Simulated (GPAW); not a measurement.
1T-IrSSe monolayer: work function by functional and basis. The cell holds 3 atoms: 1 Se, 1 Ir and 1 S. Its edges and angles: a = 3.629 Å, b = 3.629 Å, c = 18.482 Å, α = 90.0°, β = 90.0°, γ = 120.0°. Vacuum lies along c. The calculation used GPAW, PAW setups; slab in vacuum (and 2 further levels or steps) in GPAW 26.7.0, with mode pw, cutoff 400 eV, PBE, k mesh (9, 9), fermi-dirac smearing, smearing width 0.05 eV, nbands 160, dipole on, probe 5.8 Å, vac 8 Å in one of its runs. The work function, upper and lower face is 5.460 and 5.480 eV and the dipole along the normal is 0.00133 e Å. It took 9 runs, 11 min in all on 1 thread of Arm Neoverse V1, shared host (the runs of this entry). With plane waves and PBE the work function is 5.46 eV on the upper face and 5.48 eV on the lower. Over the sound runs of the table the upper face's work function spans 5.380 (revPBE) to 5.796 eV (vdW-DF2). The cell holds an odd number of electrons, so without spin polarisation it must come out metallic and without a moment, whatever its true state. The layer's cell and atoms come from the relaxation; spin-orbit coupling and temperature are left out.

```xyz
3
Lattice="3.6293 0.0000 0.0000 -1.8147 3.1431 0.0000 0.0000 0.0000 18.4817" Properties=species:S:1:pos:R:3
Se    1.8147    1.0477    8.0000
Ir    0.0000    0.0000    9.4330
S     0.0000    2.0954   10.4817
```

[Logs are printed without paths, hosts, clocks, repeated set-up lines and the standing remarks that a program may print on its own settings, such as how far it seeks lower states.]

[Hosts, paths, dates, database ids (printed as entryN), source tags and the programs' standing remarks are cut or masked in the printed files.]
